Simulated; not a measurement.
## AgB (built on the sites of a database entry of InAg), mode at q = (-0.5, -0.5, -0.5) of 141.7i cm⁻¹, pattern of space group no. 74: energy from the parent against largest atomic shift, fitted and tested on a withheld row

System: AgB (built on the sites of a database entry of InAg), mode at q = (-0.5, -0.5, -0.5) of 141.7i cm⁻¹, pattern of space group no. 74, 2 B and 2 Ag in the cell. Cell as run: a = 4.046, b = 4.046, c = 4.046 Å, angles 90.0, 60.0, 60.0°, 4 atoms. From the study “AgB (built on the sites of a database entry of InAg): a soft mode frozen in”.

Method: DFT PBEsol, scalar-relativistic, plane waves, PAW. Settings shared by all rows: cutoff 420 eV, Methfessel-Paxton occupations, smearing width 0.2 eV. Each path keeps the symmetry of its pattern, so a lower phase may lie along a pattern not tried. The starting cell was built on a prototype and not taken from a measurement, so the phase need not exist.

Computed values, one withheld:

```
largest atomic shift (Å)  energy from the parent (meV/atom)
                       0                               0.00
                    0.04                              -0.48
                    0.08                                  ?
                    0.14                              -3.38
                    0.22                              -4.32
                    0.32                               0.89
                    0.45                              33.97
```

**Question.** What energy from the parent should the row at largest atomic shift = 0.08 Å hold? Fit a suitable law to the other rows.

**Law.** Measured from the parent, where it is zero, the energy is expanded in even powers of the amplitude, as for a mode whose two signs are alike. In symbols, E = c2 u² + c4 u⁴ + c6 u⁶, with energy from the parent in meV/atom.

**Fit.** Least squares on 5 rows gives c2 = -198.853, c4 = 2261.22 and c6 = -2226.91.

```
largest atomic shift (Å)  computed     fit  computed − fit
                    0.04     -0.48  -0.312          -0.168
                    0.14     -3.38  -3.046          -0.334
                    0.22     -4.32  -4.580           0.260
                    0.32      0.89   0.957          -0.067
                    0.45     33.97  33.965           0.005
```

The quadratic term is negative, so the parent is unstable along this mode; the fit's minimum lies at u = 0.217 Å, 4.58 meV/atom down.

**Prediction.** At largest atomic shift = 0.08 Å the law predicts -1.181 meV/atom. The computed value is -1.60 meV/atom, 0.419 below the prediction. The row lies between fitted rows, so this is an interpolation. The miss is 2 times the rms residual of the fit, 0.206.

So the prediction fails: the law follows the fitted rows but not this one.

Wall times in the study that this comes from, which may hold more runs than are used here (PBEsol, AgB, cutoff 420 eV), all on 4 threads of Arm Neoverse N1, shared host:

| run | atoms | k-mesh | q-mesh | runs | wall time |
| --- | --- | --- | --- | --- | --- |
| SCF | 2 | 6×6×6 | – | 1 | 0.63 s |
| cell relaxation | 2 | 6×6×6 | – | 1 | 2.9 s |
| cell relaxation | 2 | 14×14×14 | – | 1 | 5.2 s |
| cell relaxation | 2 | 16×16×16 | – | 1 | 5.8 s |
| DFPT phonons | 2 | 16×16×16 | – | 1 | 16 s |
| DFPT phonons | 2 | 16×16×16 | 4×4×4 | 3 | 8.5 to 8.8 min each |
| SCF | 2 | 16×16×16 | – | 2 | 1.4 s each |
| SCF | 4 | 14×14×14 | – | 22 | 2.7 to 13 s each |
| cell relaxation | 4 | 14×14×14 | – | 3 | 15 s to 3 min each |
| DFPT phonons | 4 | 14×14×14 | – | 1 | 2.8 min |
| cell relaxation | 4 | 15×15×15 | – | 1 | 63 s |
| DFPT phonons | 4 | 15×15×15 | – | 1 | 9 min |

[Logs are printed without paths, hosts, clocks, repeated set-up lines and the standing remarks that a program may print on its own settings, such as how far it seeks lower states.]

[Hosts, paths, dates, database ids (printed as entryN), source tags and the programs' standing remarks are cut or masked in the printed files.]
